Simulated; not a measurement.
Records of electronic-structure calculations.

LuHg3: relaxing a made-up structure. Symmetry: Fm-3m, No. 225, cubic system. Conventional cell: a = 7.203 Å, b = 7.203 Å, c = 7.203 Å, α = 90.00°, β = 90.00°, γ = 90.00°. Nearest to Hg lie 4 Lu at 3.12 Å and 4 Hg at 3.12 Å. Nearest to Hg lie 8 Hg at 3.12 Å. Nearest to Lu lie 8 Hg at 3.12 Å. Farther neighbours are not listed. The calculation used DFT, PBE, plane-wave PAW, default files, scalar-relativistic, no spin, cell and ions relaxed at zero pressure (and 1 further level or step), with cutoff 420 eV, 6×6×6 k-mesh, Fermi-Dirac occupations, smearing width 0.05 eV in one of its runs. The space group, relaxed is Fm-3m and the conventional cell is a = 7.203, b = 7.203, c = 7.203 Å; α = 90.0°, β = 90.0°, γ = 90.0°. The volume per atom is 23.36 Å³ (guess 24.50). It took 2 runs, 11 s in all on 4 threads of Arm Neoverse V2, shared host (the runs of this entry). LuHg3 relaxes to Fm-3m with a = 7.203, b = 7.203 and c = 7.203 Å. The guessed volume was 5 % too large. Bands cross the Fermi level, so it is a metal or semimetal at this level. The electron count is odd, which forces that without spin polarisation or a larger cell. Spin-orbit coupling is left out, which can matter for elements this heavy.

```xyz
4
Lattice="0.0000 3.6017 3.6017 3.6017 0.0000 3.6017 3.6017 3.6017 0.0000" Properties=species:S:1:pos:R:3 pbc="T T T"
Hg    5.4025    5.4025    5.4025
Hg    3.6017    3.6017    3.6017
Hg    1.8008    1.8008    1.8008
Lu    0.0000    0.0000    0.0000
```

[Logs are printed without paths, hosts, clocks, repeated set-up lines and the standing remarks that a program may print on its own settings, such as how far it seeks lower states.]

[Hosts, paths, dates, database ids (printed as entryN), source tags and the programs' standing remarks are cut or masked in the printed files.]
